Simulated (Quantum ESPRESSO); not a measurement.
# 1T-BiTeBr, 2 layers, AA stacking, stepped through the field along the normal, part 3 of 4

What law, if any, do the results for 1T-BiTeBr, 2 layers, AA stacking follow against the field along the normal?

Quantum ESPRESSO 7.5; plane-wave DFT, PBE, GBRV ultrasoft pseudopotentials.

So far. Step 2 (Variable-cell relaxation of the reference):  The last row is no step: it is a fresh SCF in the final cell with a new plane-wave basis, -0 meV from the row before.

## (5) Bands along a path, 0 V/Å

Bands along a path place the edges.

Input file m0.bands.in:

```
&control
  prefix = 'm0.bands'
  outdir = './out'
  pseudo_dir = './pseudo'
  calculation = 'bands'
  tefield = .true.
  dipfield = .true.
/
&system
  ibrav = 0
  nat = 6
  ntyp = 3
  ecutwfc = 40
  ecutrho = 200
  occupations = 'smearing'
  smearing = 'fd'
  degauss = 0.002
  edir = 3
  emaxpos = 0.97
  eopreg = 0.04
  eamp = 0.0
  nbnd = 34
/
&electrons
  conv_thr = 1e-07
  mixing_beta = 0.4
  electron_maxstep = 120
  mixing_mode = 'local-TF'
/
ATOMIC_SPECIES
  Br  79.9040  br_pbe_v1.4.uspp.F.UPF
  Bi  208.9804  bi_pbe_v1.uspp.F.UPF
  Te  127.6000  te_pbe_v1.uspp.F.UPF
CELL_PARAMETERS angstrom
  4.28002683500000 0.00000000000000 0.00000000000000
  -2.14001341800000 3.70661196800000 0.00000000000000
  0.00000000000000 0.00000000000000 26.42164620000000
ATOMIC_POSITIONS crystal
  Br  0.666666666700 0.333333333300 0.306042879300
  Bi  0.000000000000 0.000000000000 0.375668389800
  Te  0.333333333300 0.666666666700 0.442380237500
  Br  0.666666666700 0.333333333300 0.554405145800
  Bi  0.000000000000 0.000000000000 0.623941618000
  Te  0.333333333300 0.666666666700 0.690651803800
K_POINTS crystal_b
4
  0.0000000000 0.0000000000 0.0000000000 10
  0.5000000000 0.0000000000 0.0000000000 10
  0.3333333333 0.3333333333 0.0000000000 10
  0.0000000000 0.0000000000 0.0000000000 1
```

The run is started by

```
$ cp -r out/m0.scf.save out/m0.bands.save
$ cp out/m0.scf.xml out/m0.bands.xml
$ OMP_NUM_THREADS=1 mpirun -n 4 pw.x -nk 4 -in m0.bands.in > m0.bands.out
```

Log:

```text
[banner, memory and clock lines left out]
Program PWSCF v.7.5 starts

          URL

     Presently no symmetry can be used with electric field

     Atomic positions and unit cell read from directory:
     ./out/m0.bands.save/

     G-vector sticks info

     bravais-lattice index     =            0
     lattice parameter (alat)  =       8.0881  a.u.
     unit-cell volume          =    2828.6557 (a.u.)^3
     number of atoms/cell      =            6
     number of atomic types    =            3
     number of electrons       =        56.00
     number of Kohn-Sham states=           34
     kinetic-energy cutoff     =      40.0000  Ry
     charge density cutoff     =     200.0000  Ry
     Exchange-correlation= SLA  PW   PBE  PBE
                           (   1   4   3   4   0   0   0)

     celldm(1)=   8.088079  celldm(2)=   0.000000  celldm(3)=   0.000000
     celldm(4)=   0.000000  celldm(5)=   0.000000  celldm(6)=   0.000000

     crystal axes: (cart. coord. in units of alat)
               a(1) = (   1.000000   0.000000   0.000000 )
               a(2) = (  -0.500000   0.866025   0.000000 )
               a(3) = (   0.000000   0.000000   6.173243 )

     reciprocal axes: (cart. coord. in units 2 pi/alat)
               b(1) = (  1.000000  0.577350 -0.000000 )
               b(2) = (  0.000000  1.154701  0.000000 )
               b(3) = (  0.000000 -0.000000  0.161989 )

     PseudoPot. # 1 for Br read from file:
     ./pseudo/br_pbe_v1.4.uspp.F.UPF
     Pseudo is Ultrasoft + core correction, Zval =  7.0
     Generated by new atomic code, or converted to UPF format
     Using radial grid of  879 points,  6 beta functions with:
                l(1) =   0
                l(2) =   0
                l(3) =   1
                l(4) =   1
                l(5) =   2
                l(6) =   2
     Q(r) pseudized with  8 coefficients,  rinner =    1.100   1.100   1.100
                                                       1.100   1.100

     PseudoPot. # 2 for Bi read from file:
     ./pseudo/bi_pbe_v1.uspp.F.UPF
     Pseudo is Ultrasoft + core correction, Zval = 15.0
     Generated by new atomic code, or converted to UPF format
     Using radial grid of  899 points,  6 beta functions with:
                l(1) =   0
                l(2) =   0
                l(3) =   1
                l(4) =   1
                l(5) =   2
                l(6) =   2
     Q(r) pseudized with  6 coefficients,  rinner =    1.000   1.000   1.000
                                                       1.000   1.000

     PseudoPot. # 3 for Te read from file:
     ./pseudo/te_pbe_v1.uspp.F.UPF
     Pseudo is Ultrasoft + core correction, Zval =  6.0
     Generated by new atomic code, or converted to UPF format
     Using radial grid of  891 points,  5 beta functions with:
                l(1) =   0
                l(2) =   0
                l(3) =   1
                l(4) =   1
                l(5) =   2
     Q(r) pseudized with  6 coefficients,  rinner =    1.800   1.800   1.800
                                                       1.800   1.800

     atomic species   valence    mass     pseudopotential
     Br                7.00    79.90400     Br( 1.00)
     Bi               15.00   208.98040     Bi( 1.00)
     Te                6.00   127.60000     Te( 1.00)

     No symmetry found

   Cartesian axes

     site n.     atom                  positions (alat units)
         1        Br     tau(   1) = (   0.5000000   0.2886751   1.8892771  )
         2        Bi     tau(   2) = (   0.0000000   0.0000000   2.3190923  )
         3        Te     tau(   3) = (  -0.0000000   0.5773503   2.7309208  )
         4        Br     tau(   4) = (   0.5000000   0.2886751   3.4224778  )
         5        Bi     tau(   5) = (   0.0000000   0.0000000   3.8517433  )
         6        Te     tau(   6) = (  -0.0000000   0.5773503   4.2635615  )

     number of k points=    31  Fermi-Dirac smearing, width (Ry)=  0.0020
                       cart. coord. in units 2pi/alat
        k(    1) = (   0.0000000   0.0000000   0.0000000), wk =   0.0645161
        k(    2) = (   0.0500000   0.0288675   0.0000000), wk =   0.0645161
        k(    3) = (   0.1000000   0.0577350   0.0000000), wk =   0.0645161
        k(    4) = (   0.1500000   0.0866025   0.0000000), wk =   0.0645161
        k(    5) = (   0.2000000   0.1154701   0.0000000), wk =   0.0645161
        k(    6) = (   0.2500000   0.1443376   0.0000000), wk =   0.0645161
        k(    7) = (   0.3000000   0.1732051   0.0000000), wk =   0.0645161
        k(    8) = (   0.3500000   0.2020726   0.0000000), wk =   0.0645161
        k(    9) = (   0.4000000   0.2309401   0.0000000), wk =   0.0645161
        k(   10) = (   0.4500000   0.2598076   0.0000000), wk =   0.0645161
        k(   11) = (   0.5000000   0.2886751   0.0000000), wk =   0.0645161
        k(   12) = (   0.4833333   0.3175426   0.0000000), wk =   0.0645161
        k(   13) = (   0.4666667   0.3464102   0.0000000), wk =   0.0645161
        k(   14) = (   0.4500000   0.3752777   0.0000000), wk =   0.0645161
        k(   15) = (   0.4333333   0.4041452   0.0000000), wk =   0.0645161
        k(   16) = (   0.4166667   0.4330127   0.0000000), wk =   0.0645161
        k(   17) = (   0.4000000   0.4618802   0.0000000), wk =   0.0645161
        k(   18) = (   0.3833333   0.4907477   0.0000000), wk =   0.0645161
        k(   19) = (   0.3666667   0.5196152   0.0000000), wk =   0.0645161
        k(   20) = (   0.3500000   0.5484828   0.0000000), wk =   0.0645161
        k(   21) = (   0.3333333   0.5773503   0.0000000), wk =   0.0645161
        k(   22) = (   0.3000000   0.5196152   0.0000000), wk =   0.0645161
        k(   23) = (   0.2666667   0.4618802   0.0000000), wk =   0.0645161
        k(   24) = (   0.2333333   0.4041452   0.0000000), wk =   0.0645161
        k(   25) = (   0.2000000   0.3464102   0.0000000), wk =   0.0645161
        k(   26) = (   0.1666667   0.2886751   0.0000000), wk =   0.0645161
        k(   27) = (   0.1333333   0.2309401   0.0000000), wk =   0.0645161
        k(   28) = (   0.1000000   0.1732051   0.0000000), wk =   0.0645161
        k(   29) = (   0.0666667   0.1154701   0.0000000), wk =   0.0645161
        k(   30) = (   0.0333333   0.0577350   0.0000000), wk =   0.0645161
        k(   31) = (   0.0000000   0.0000000   0.0000000), wk =   0.0645161

     Dense  grid:   135165 G-vectors     FFT dimensions: (  40,  40, 225)

     Smooth grid:    96645 G-vectors     FFT dimensions: (  36,  36, 216)

     Check: negative core charge=   -0.000003

     The potential is recalculated from file :
     ./out/m0.bands.save/charge-density

     negative rho (up, down):  8.958E-02 0.000E+00

[...]
-23.2854 -23.2691 -23.2628 -23.2560 -23.2534 -22.5561 -22.5410 -22.5348
   -22.5264 -22.5263 -14.7283 -13.8840 -11.4411 -10.7206 -10.1260  -9.4169
    -4.7843  -3.9726  -3.5854  -3.3608  -2.6856  -2.5548  -2.3094  -1.8456
    -1.7449  -1.3412  -0.9554  -0.8857   1.6151   2.4470   2.5536   2.5616
     3.3486   3.5714

          k = 0.4833 0.3175 0.0000 ( 12078 PWs)   bands (ev):

   -23.2852 -23.2691 -23.2629 -23.2561 -23.2534 -22.5559 -22.5409 -22.5349
   -22.5264 -22.5264 -14.7273 -13.8830 -11.4347 -10.7141 -10.1318  -9.4228
    -4.7781  -3.9665  -3.5975  -3.3831  -2.6992  -2.5769  -2.3051  -1.8313
    -1.7621  -1.3368  -0.9763  -0.8616   1.6553   2.4536   2.5014   2.6353
     3.3274   3.5804

          k = 0.4667 0.3464 0.0000 ( 12086 PWs)   bands (ev):

   -23.2847 -23.2688 -23.2633 -23.2564 -23.2535 -22.5554 -22.5407 -22.5353
   -22.5267 -22.5265 -14.7244 -13.8801 -11.4157 -10.6949 -10.1491  -9.4405
    -4.7597  -3.9486  -3.6393  -3.4358  -2.7545  -2.6211  -2.2939  -1.8605
    -1.7434  -1.3266  -1.0187  -0.8111   1.7684   2.3934   2.5451   2.7335
     3.2742   3.6015

          k = 0.4500 0.3753 0.0000 ( 12096 PWs)   bands (ev):

   -23.2838 -23.2685 -23.2639 -23.2569 -23.2536 -22.5545 -22.5403 -22.5359
   -22.5272 -22.5266 -14.7198 -13.8754 -11.3842 -10.6632 -10.1780  -9.4700
    -4.7293  -3.9196  -3.7184  -3.4938  -2.8518  -2.6736  -2.2805  -1.9340
    -1.6888  -1.3188  -1.0561  -0.7572   1.9354   2.3121   2.6172   2.8699
     3.2078   3.6274

          k = 0.4333 0.4041 0.0000 ( 12086 PWs)   bands (ev):

   -23.2826 -23.2679 -23.2648 -23.2575 -23.2538 -22.5534 -22.5397 -22.5367
   -22.5279 -22.5268 -14.7139 -13.8694 -11.3409 -10.6193 -10.2185  -9.5113
    -4.6878  -3.8842  -3.8215  -3.5507  -2.9676  -2.7412  -2.2743  -2.0018
    -1.6437  -1.3199  -1.0724  -0.7110   2.1311   2.2264   2.6889   3.0432
     3.1448   3.6553

          k = 0.4167 0.4330 0.0000 ( 12102 PWs)   bands (ev):

   -23.2812 -23.2673 -23.2658 -23.2582 -23.2539 -22.5520 -22.5390 -22.5376
   -22.5287 -22.5270 -14.7070 -13.8625 -11.2864 -10.5641 -10.2702  -9.5642
    -4.6366  -3.9468  -3.8263  -3.6136  -3.0873  -2.8181  -2.2886  -2.0457
    -1.6109  -1.3252  -1.0768  -0.6747   2.1410   2.3282   2.7614   3.0939
     3.2329   3.6843

          k = 0.4000 0.4619 0.0000 ( 12076 PWs)   bands (ev):

   -23.2796 -23.2672 -23.2663 -23.2590 -23.2541 -22.5505 -22.5390 -22.5378
   -22.5296 -22.5272 -14.6998 -13.8553 -11.2222 -10.4987 -10.3322  -9.6277
    -4.5781  -4.0508  -3.7820  -3.6805  -3.2002  -2.8973  -2.3257  -2.0588
    -1.5824  -1.3332  -1.0847  -0.6473   2.0620   2.5010   2.8364   3.0621
     3.4085   3.7147

          k = 0.3833 0.4907 0.0000 ( 12096 PWs)   bands (ev):

   -23.2780 -23.2685 -23.2655 -23.2599 -23.2543 -22.5491 -22.5401 -22.5369
   -22.5305 -22.5275 -14.6929 -13.8484 -11.1508 -10.4255 -10.4022  -9.6999
    -4.5180  -4.1330  -3.8036  -3.6914  -3.2908  -2.9799  -2.3664  -2.0520
    -1.5530  -1.3514  -1.0957  -0.6302   1.9965   2.6339   2.9060   3.0466
     3.5468   3.7494

          k = 0.3667 0.5196 0.0000 ( 12092 PWs)   bands (ev):

   -23.2765 -23.2698 -23.2645 -23.2608 -23.2545 -22.5476 -22.5414 -22.5357
   -22.5315 -22.5277 -14.6871 -13.8426 -11.0770 -10.4755 -10.3487  -9.7762
    -4.4686  -4.1761  -3.8901  -3.6570  -3.3373  -3.0685  -2.3924  -2.0396
    -1.5240  -1.3823  -1.1019  -0.6244   1.9496   2.7268   2.9517   3.0464
     3.6307   3.7916

          k = 0.3500 0.5485 0.0000 ( 12092 PWs)   bands (ev):

   -23.2752 -23.2711 -23.2635 -23.2616 -23.2546 -22.5464 -22.5425 -22.5346
   -22.5325 -22.5280 -14.6831 -13.8385 -11.0128 -10.5398 -10.2802  -9.8448
    -4.4453  -4.1655  -3.9810  -3.6416  -3.3237  -3.1593  -2.4013  -2.0305
    -1.5029  -1.4125  -1.1024  -0.6266   1.9233   2.7847   2.9652   3.0556
     3.6676   3.8288

          k = 0.3333 0.5774 0.0000 ( 12096 PWs)   bands (ev):

   -23.2745 -23.2717 -23.2628 -23.2623 -23.2547 -22.5458 -22.5430 -22.5336
   -22.5333 -22.5281 -14.6816 -13.8370 -10.9838 -10.5689 -10.2484  -9.8768
    -4.4424  -4.1332  -4.0369  -3.6408  -3.2801  -3.2251  -2.4016  -2.0279
    -1.4976  -1.4225  -1.1020  -0.6292   1.9155   2.8056   2.9649   3.0604
     3.6775   3.8425

          k = 0.3000 0.5196 0.0000 ( 12080 PWs)   bands (ev):

   -23.2760 -23.2702 -23.2641 -23.2613 -23.2544 -22.5472 -22.5416 -22.5352
   -22.5323 -22.5276 -14.6888 -13.8443 -11.0996 -10.4512 -10.3723  -9.7508
    -4.4310  -4.2190  -3.8729  -3.6246  -3.3846  -3.0476  -2.4171  -2.0251
    -1.4850  -1.4155  -1.1000  -0.6087   1.9364   2.7361   2.9670   3.0442
     3.6406   3.8014

          k = 0.2667 0.4619 0.0000 ( 12116 PWs)   bands (ev):

   -23.2778 -23.2684 -23.2653 -23.2612 -23.2541 -22.5488 -22.5399 -22.5365
   -22.5327 -22.5267 -14.7127 -13.8684 -11.3274 -10.6055 -10.2149  -9.5086
    -4.3943  -4.2260  -3.6372  -3.5746  -3.4039  -2.8167  -2.4421  -2.0130
    -1.4693  -1.3700  -1.0814  -0.5493   1.9738   2.5988   2.9224   3.0122
     3.5364   3.7236

          k = 0.2333 0.4041 0.0000 ( 12112 PWs)   bands (ev):

   -23.2788 -23.2672 -23.2658 -23.2614 -23.2542 -22.5496 -22.5387 -22.5372
   -22.5333 -22.5265 -14.7546 -13.9106 -11.5757 -10.8554  -9.9497  -9.2409
    -4.3107  -4.1371  -3.4835  -3.3919  -3.3126  -2.5997  -2.3853  -2.0178
    -1.4426  -1.2732  -1.0503  -0.4707   1.9956   2.4389   2.8359   2.9484
     3.4050   3.6386

          k = 0.2000 0.3464 0.0000 ( 12130 PWs)   bands (ev):

   -23.2790 -23.2670 -23.2658 -23.2615 -23.2553 -22.5496 -22.5382 -22.5374
   -22.5337 -22.5276 -14.8120 -13.9686 -11.8162 -11.0956  -9.6872  -8.9772
    -4.1341  -4.0092  -3.3079  -3.1730  -3.1439  -2.4087  -2.2267  -2.0139
    -1.3775  -1.1590  -1.0173  -0.3850   1.9723   2.2540   2.7522   2.8379
     3.2580   3.5655

          k = 0.1667 0.2887 0.0000 ( 12096 PWs)   bands (ev):

   -23.2785 -23.2677 -23.2651 -23.2611 -23.2573 -22.5489 -22.5386 -22.5370
   -22.5335 -22.5296 -14.8796 -14.0370 -12.0349 -11.3127  -9.4483  -8.7373
    -3.8550  -3.8492  -3.0555  -2.9722  -2.9326  -2.1981  -2.0929  -1.9380
    -1.2605  -1.0469  -0.9817  -0.2974   1.8873   2.0442   2.6638   2.7099
     3.0636   3.4990

          k = 0.1333 0.2309 0.0000 ( 12048 PWs)   bands (ev):

   -23.2776 -23.2692 -23.2638 -23.2608 -23.2594 -22.5478 -22.5398 -22.5358
   -22.5335 -22.5317 -14.9498 -14.1082 -12.2229 -11.4984  -9.2484  -8.5358
    -3.6431  -3.4890  -2.8486  -2.7212  -2.6604  -2.0648  -1.9768  -1.7446
    -1.1293  -0.9864  -0.8664  -0.2175   1.7524   1.8391   2.5080   2.5930
     2.8102   3.3618

          k = 0.1000 0.1732 0.0000 ( 12038 PWs)   bands (ev):

   -23.2767 -23.2711 -23.2626 -23.2619 -23.2597 -22.5468 -22.5414 -22.5355
   -22.5342 -22.5319 -15.0146 -14.1739 -12.3742 -11.6474  -9.0962  -8.3807
    -3.3901  -3.0871  -2.7332  -2.4591  -2.2717  -2.0232  -1.8211  -1.4959
    -1.1126  -0.8781  -0.6934  -0.1667   1.5785   1.6997   2.2952   2.3596
     2.5892   3.0801

          k = 0.0667 0.1155 0.0000 ( 12009 PWs)   bands (ev):

   -23.2759 -23.2731 -23.2640 -23.2605 -23.2593 -22.5460 -22.5432 -22.5372
   -22.5327 -22.5316 -15.0667 -14.2267 -12.4849 -11.7561  -8.9928  -8.2732
    -3.1286  -2.7634  -2.6426  -2.1782  -1.9301  -1.8428  -1.7275  -1.2802
    -1.1350  -0.7568  -0.5343  -0.1668   1.3390   1.6592   1.9640   2.1022
     2.4605   2.7281

          k = 0.0333 0.0577 0.0000 ( 12043 PWs)   bands (ev):

   -23.2754 -23.2747 -23.2650 -23.2594 -23.2591 -22.5455 -22.5447 -22.5383
   -22.5317 -22.5314 -15.1003 -14.2608 -12.5524 -11.8222  -8.9341  -8.2110
    -2.9483  -2.5913  -2.5488  -1.9495  -1.7293  -1.7030  -1.5062  -1.1664
    -1.1458  -0.5813  -0.4342  -0.2320   1.0224   1.6428   1.7542   1.8006
     2.4272   2.5040

          k = 0.0000 0.0000 0.0000 ( 12107 PWs)   bands (ev):

   -23.2754 -23.2754 -23.2654 -23.2591 -23.2591 -22.5454 -22.5454 -22.5387
   -22.5313 -22.5313 -15.1119 -14.2726 -12.5751 -11.8444  -8.9153  -8.1907
    -2.8972  -2.5145  -2.5145  -1.8646  -1.6736  -1.6736  -1.3852  -1.1185
    -1.1185  -0.4026  -0.4026  -0.3582   0.8579   1.5622   1.6994   1.6994
     2.4419   2.4419

     XML data file, pseudopotentials, collected wavefunctions

                                        0.00s GPU  (     231 calls)
[key lines of the parts left out:]
Dipole field          0.0011 Ry au,
```

It took 55 s on 4 MPI ranks of Arm Neoverse V1, shared host; peak memory 0.57 GiB; 3.6 min of CPU time.

Read from the output:

```
valence top, on the run's zero       : -0.1667 eV
conduction bottom, on the run's zero : 0.8579 eV
gap by band count                    : 1.025 eV
```

Band numbers count within the set of bands kept for display. The electronic bands at the labelled points (eV, zero at the highest filled level of the SCF mesh; v1 is the highest filled band, c1 the lowest empty one):

```csv
point,v4,v3,v2,v1,c1,c2,c3,c4
Γ,-0.91,-0.19,-0.19,-0.15,1.07,1.77,1.91,1.91
halfway,-1.06,-0.93,-0.52,-0.20,1.57,2.46,2.53,2.86
M,-1.53,-1.13,-0.74,-0.67,1.83,2.66,2.77,2.77
halfway,-1.40,-1.11,-0.87,-0.46,2.35,2.54,2.97,3.31
K,-1.29,-1.21,-0.89,-0.42,2.13,3.02,3.18,3.27
halfway,-1.05,-0.84,-0.77,-0.09,2.10,2.26,2.88,2.92
Γ,-0.91,-0.19,-0.19,-0.15,1.07,1.77,1.91,1.91
```

Along this path the valence top lies between K and Γ and the conduction bottom at Γ.

## (6) Ground state, 0.05 V/Å

Input file m1.scf.in:

```
&control
  prefix = 'm1.scf'
  outdir = './out'
  pseudo_dir = './pseudo'
  calculation = 'scf'
  tprnfor = .true.
  tefield = .true.
  dipfield = .true.
/
&system
  ibrav = 0
  nat = 6
  ntyp = 3
  ecutwfc = 40
  ecutrho = 200
  occupations = 'smearing'
  smearing = 'fd'
  degauss = 0.002
  edir = 3
  emaxpos = 0.97
  eopreg = 0.04
  eamp = 0.00097235
  nbnd = 34
/
&electrons
  conv_thr = 1e-09
  mixing_beta = 0.4
  electron_maxstep = 120
  mixing_mode = 'plain'
  startingpot = 'file'
/
ATOMIC_SPECIES
  Br  79.9040  br_pbe_v1.4.uspp.F.UPF
  Bi  208.9804  bi_pbe_v1.uspp.F.UPF
  Te  127.6000  te_pbe_v1.uspp.F.UPF
CELL_PARAMETERS angstrom
  4.28002683500000 0.00000000000000 0.00000000000000
  -2.14001341800000 3.70661196800000 0.00000000000000
  0.00000000000000 0.00000000000000 26.42164620000000
ATOMIC_POSITIONS crystal
  Br  0.666666666700 0.333333333300 0.306042879300
  Bi  0.000000000000 0.000000000000 0.375668389800
  Te  0.333333333300 0.666666666700 0.442380237500
  Br  0.666666666700 0.333333333300 0.554405145800
  Bi  0.000000000000 0.000000000000 0.623941618000
  Te  0.333333333300 0.666666666700 0.690651803800
K_POINTS automatic
  6 6 1 0 0 0
```

The run is started by

```
$ cp -r out/m0.scf.save out/m1.scf.save
$ OMP_NUM_THREADS=1 mpirun -n 4 pw.x -nk 2 -in m1.scf.in > m1.scf.out
```

Log:

```text
[banner, memory and clock lines left out]
Program PWSCF v.7.5 starts
[...]
number of electrons       =        56.00
     number of Kohn-Sham states=           34
     kinetic-energy cutoff     =      40.0000  Ry
     charge density cutoff     =     200.0000  Ry
[...]
number of k points=    20  Fermi-Dirac smearing, width (Ry)=  0.0020
[...]
Dense  grid:   135165 G-vectors     FFT dimensions: (  40,  40, 225)
[...]
The initial density is read from file :
[...]
negative rho (up, down):  8.958E-02 0.000E+00
[...]
Starting wfcs are   34 randomized atomic wfcs
[...]
negative rho (up, down):  8.965E-02 0.000E+00
[...]
estimated scf accuracy    <       0.01053023 Ry
[...]
negative rho (up, down):  8.959E-02 0.000E+00
[...]
estimated scf accuracy    <       0.17622337 Ry
[...]
negative rho (up, down):  8.959E-02 0.000E+00
[...]
estimated scf accuracy    <       0.00008763 Ry
[...]
negative rho (up, down):  8.959E-02 0.000E+00
[...]
estimated scf accuracy    <       0.00004654 Ry
[...]
negative rho (up, down):  8.959E-02 0.000E+00
[...]
estimated scf accuracy    <       0.00002559 Ry
[...]
negative rho (up, down):  8.959E-02 0.000E+00
[...]
estimated scf accuracy    <       0.00000112 Ry
[...]
negative rho (up, down):  8.959E-02 0.000E+00
[...]
estimated scf accuracy    <       0.00000027 Ry
[...]
negative rho (up, down):  8.959E-02 0.000E+00
[...]
estimated scf accuracy    <       0.00000005 Ry
[...]
negative rho (up, down):  8.959E-02 0.000E+00
[...]
estimated scf accuracy    <          6.7E-09 Ry
[...]
negative rho (up, down):  8.959E-02 0.000E+00
[...]
estimated scf accuracy    <          1.2E-09 Ry
[...]
negative rho (up, down):  8.959E-02 0.000E+00
[...]
Computed dipole along edir(3) :
        Dipole                0.3512 Ry au,          0.8927 Debye
        Dipole field          0.0016 Ry au,
        E field amplitude [Ha a.u.]:  9.7235E-04
        Potential amp.       -0.0564 Ry
        Total length         47.9325 bohr
[...]
the Fermi energy is     0.3588 ev
!    total energy              =    -517.45332980 Ry
     estimated scf accuracy    <          4.0E-10 Ry
     smearing contrib. (-TS)   =      -0.00000000 Ry
     internal energy E=F+TS    =    -517.45332980 Ry
[...]
one-electron contribution =   -1827.08215839 Ry
     hartree contribution      =     928.72988031 Ry
     xc contribution           =    -210.31615794 Ry
     ewald contribution        =     591.21524121 Ry
     electric field correction =      -0.00013500 Ry
     convergence has been achieved in  11 iterations
     negative rho (up, down):  8.959E-02 0.000E+00
[...]
Total force =     0.005686     Total SCF correction =     0.000132
[...]
```

Run time: 69 s. Hardware: 4 MPI ranks; peak memory 0.86 GiB; 4.6 min of CPU time.

Numbers from this step:

| Quantity | Value |
| --- | --- |
| free energy | -7040.3112 eV |
| Fermi energy | 0.3588 eV |
| dipole along the normal | 0.1859 e·Å |
| valence top, on the run's zero | -0.2175 eV |
| conduction bottom, on the run's zero | 0.8875 eV |
| gap by band count | 1.105 eV |

(Part 3 of 4 ends here.)

[Logs are printed without paths, hosts, clocks, repeated set-up lines and the standing remarks that a program may print on its own settings, such as how far it seeks lower states.]

[Hosts, paths, dates, database ids (printed as entryN), source tags and the programs' standing remarks are cut or masked in the printed files.]

[Maps of the electrostatic potential energy from the unnamed code leave out the sawtooth potential of an applied field or a dipole correction, so their vacuum need not be flat; planar profiles and work functions include it.]
